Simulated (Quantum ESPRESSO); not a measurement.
## Si3Ge (Pm-3m): what goes wrong in a phonon run

What do faulty inputs do to a phonon run on Si3Ge (Pm-3m)?

Program: Quantum ESPRESSO 7.5. Level of theory: DFT LDA, scalar-relativistic, plane waves, PseudoDojo norm-conserving pseudopotentials. Results are calculated unless marked as measured.

Report form: the programs' logs are mostly left out.

The structure was built from a prototype and need not be the compound's stable phase.

**1. Set-up**

The structure is cubic, space group Pm-3m (No. 221). The conventional cell has a = 3.923 Å, b = 3.923 Å, c = 3.923 Å, α = 90.00°, β = 90.00°, γ = 90.00°. Nearest to Ge lie 12 Si at 2.77 Å. Nearest to Si lie 4 Ge at 2.77 Å and 8 Si at 2.77 Å. Farther neighbours are not listed.

**2. Self-consistent run for the response**

The response is built on this ground state, so it is converged far tighter than an energy would need. Occupations are smeared.

Input file scf.in:

```
&control
   calculation = 'scf'
   prefix = 'x'
   outdir = './tmp'
   pseudo_dir = './pseudo'
   tprnfor = .true.
   tstress = .true.
/
&system
   ibrav = 1
   celldm(1) = 7.41325692
   nat = 4
   ntyp = 2
   ecutwfc = 70.0
   occupations = 'smearing'
   smearing = 'mv'
   degauss = 0.02
/
&electrons
   conv_thr = 1.0d-12
   mixing_beta = 0.7
   electron_maxstep = 100
/
ATOMIC_SPECIES
 Ge     72.6300  Ge.upf
 Si     28.0850  Si.upf
ATOMIC_POSITIONS crystal
 Ge     0.000000000   0.000000000   0.000000000
 Si     0.000000000   0.500000000   0.500000000
 Si     0.500000000   0.000000000   0.500000000
 Si     0.500000000   0.500000000   0.000000000
K_POINTS automatic
 8 8 8 0 0 0
```

Command:

```sh
$ OMP_NUM_THREADS=1 mpirun -n 4 pw.x -nk 4 -in scf.in > scf.out
```

Run time: 9.8 s. Hardware: 4 MPI ranks of Arm Neoverse V2, shared host.

This step gave:

- volume per atom: 15.09 Å³
- pressure: -0.02200 GPa
- gap on the k-mesh: 0 eV

The cell stands at -0.022 GPa, close enough for phonons.

**3. Linear response at Γ**

At q = 0 one unit cell holds all displacements; symmetry groups them into irreducible representations that are solved one by one. With smeared occupations no response to a homogeneous field can be asked.

Input file ph.in:

```
phonons
&inputph
   prefix = 'x'
   outdir = './tmp'
   fildyn = 'g.dyn'
   tr2_ph = 1.0d-18
   alpha_mix(1) = 0.4
   nmix_ph = 8
/
0.000000000000 0.000000000000 0.000000000000
```

Command:

```sh
$ OMP_NUM_THREADS=1 mpirun -n 4 ph.x -nk 4 -in ph.in > ph.out
```

Run time: 4.9 min. Hardware: 4 MPI ranks.

Numbers from this step:

```yaml
largest_acoustic_frequency_at_the_zone_centre_before_the_sum_rule: 1.24 cm⁻¹
highest_optical_zone_centre_mode_no_lo_to_term: 167.6 cm⁻¹
lowest_optical_zone_centre_mode: -134.5 cm⁻¹
```

The acoustic modes at Γ come out as far as 1.2 cm⁻¹ from zero, where they should vanish, a small numerical error. The lowest optical mode is imaginary, 134i cm⁻¹, an instability at this level and on this k mesh.

**4. Ground state: a cutoff far too low**

A fault is put into the input on purpose.

Edit scf.in of step 2 so:

```diff
@@ -13,3 +13,3 @@
    ntyp = 2
-   ecutwfc = 70.0
+   ecutwfc = 14.0
    occupations = 'smearing'
@@ -19,5 +19,5 @@
 &electrons
-   conv_thr = 1.0d-12
+   conv_thr = 1.0d-10
    mixing_beta = 0.7
-   electron_maxstep = 100
+   electron_maxstep = 60
 /
```

Command:

```sh
$ OMP_NUM_THREADS=1 mpirun -n 4 pw.x -nk 4 -in scf.in > scf.out
```

The job ended after 2.9 s (4 MPI ranks; 11 s of CPU time).

The run ended normally, but on settings that are not sound.

The fault: a cutoff far too low; the pressure is -720.5 GPa against -0.02200 GPa in the sound run.

The basis can't describe the potentials; the cutoff belongs at or above the value recommended for the files.

**5. Response at one wavevector: a cutoff far too low**

The response is run on the faulty ground state of the step before.

Input file ph.in:

```
phonons
&inputph
   prefix = 'x'
   outdir = './tmp'
   fildyn = 'b.dyn'
   tr2_ph = 1.0d-18
   alpha_mix(1) = 0.4
   nmix_ph = 8
   niter_ph = 50
/
0.500000000050 0.000000000000 0.500000000050
```

Command:

```sh
$ OMP_NUM_THREADS=1 mpirun -n 4 ph.x -nk 4 -in ph.in > ph.out
```

The job ended after 56 s (4 MPI ranks).

The program raised no error, yet the settings are not those of a careful run.

The fault: a cutoff far too low.

The basis can't describe the potentials; the cutoff belongs at or above the value recommended for the files.

**6. Response at one wavevector: mixing far too strong**

It starts from a fresh copy of the ground state of step 2.

Edit ph.in of step 5 so:

```diff
@@ -6,4 +6,4 @@
    tr2_ph = 1.0d-18
-   alpha_mix(1) = 0.4
-   nmix_ph = 8
+   alpha_mix(1) = 1.0
+   nmix_ph = 1
    niter_ph = 50
```

The job ended after 4 min (4 MPI ranks).

The run was cut off at its time limit.

The fault: mixing far too strong.

Full mixing can make the response oscillate; 0.3 to 0.7 is the usual range.

**7. What came out**

```yaml
a_cutoff_far_too_low_pw_x: ran to the end; the pressure is -720.5 GPa against -0.02200 GPa in the sound run
a_cutoff_far_too_low_ph_x: ran to the end
mixing_far_too_strong_ph_x: cut off at the time limit
```

It runs on without an error for a cutoff far too low; there the results, not the exit status, have to be read. With mixing far too strong the run met its time limit without a result.

[Host names and launcher messages were left out of these logs when they were recorded.]

[Logs are printed without paths, hosts, clocks, repeated set-up lines and the standing remarks that a program may print on its own settings, such as how far it seeks lower states.]

[Hosts, paths, dates, database ids (printed as entryN), source tags and the programs' standing remarks are cut or masked in the printed files.]
